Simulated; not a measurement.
Records of electronic-structure calculations.

**ZrSnB in the AlB2 type: lattice stability ahead of a resistivity run**

Symmetry: P-6m2, No. 187, hexagonal system. Conventional cell: a = 3.890 Å, b = 3.890 Å, c = 3.770 Å, α = 90.00°, β = 90.00°, γ = 120.00°. Nearest to Zr lie 6 B at 2.93 Å and 6 Sn at 2.93 Å. Nearest to B lie 3 Sn at 2.25 Å and 6 Zr at 2.93 Å. Sn has 3 B at 2.25 Å and 6 Zr at 2.93 Å nearest. Farther neighbours are not listed.

```xyz
3
Lattice="3.8901 0.0000 0.0000 -1.9450 3.3689 0.0000 0.0000 0.0000 3.7699" Properties=species:S:1:pos:R:3 pbc="T T T"
Zr    0.0000    0.0000    0.0000
B     0.0000    2.2459    1.8849
Sn    1.9450    1.1230    1.8849
```

| Item | Value |
| --- | --- |
| method | DFT PBEsol, scalar-relativistic, plane waves, PAW; PAW set soft_1 |
| program | unnamed code |
| settings of one run | cutoff 420 eV, 6×6×6 k-mesh, Methfessel-Paxton occupations, smearing width 0.2 eV, 3×3×2 q-mesh, PAW set soft 1 |
| cost | 6 runs, 91 s in all on 4 threads of Intel Xeon Platinum 8375C at 2.90GHz (Ice Lake), shared host (the runs of this entry) |
| notes | The structure was built from a prototype and need not be the compound’s stable phase. The program’s warnings: vibrations at or below zero. The structure is a hand-built model. The structure was built by hand as an ordered model, and its stability against other phases was not tested. |
| phonon run of the rows without a label of their own | PBEsol, q 3×3×2, k 6×6×6 |
| softest mode on the q mesh | -246 cm⁻¹ at q = (0, 0, 0) |
| highest frequency, solved or plainly interpolated | 519 cm⁻¹ |

The lattice is dynamically unstable at this level: a mode at q = (0, 0, 0) is imaginary, 246i cm⁻¹, so no harmonic coupling constant or resistivity is defined for this structure. These meshes are coarse, and single modes of a metal can move by tens of cm⁻¹ with the k mesh. The phonon runs are not spin-polarised.

[Logs are printed without paths, hosts, clocks, repeated set-up lines and the standing remarks that a program may print on its own settings, such as how far it seeks lower states.]

[Hosts, paths, dates, database ids (printed as entryN), source tags and the programs' standing remarks are cut or masked in the printed files.]
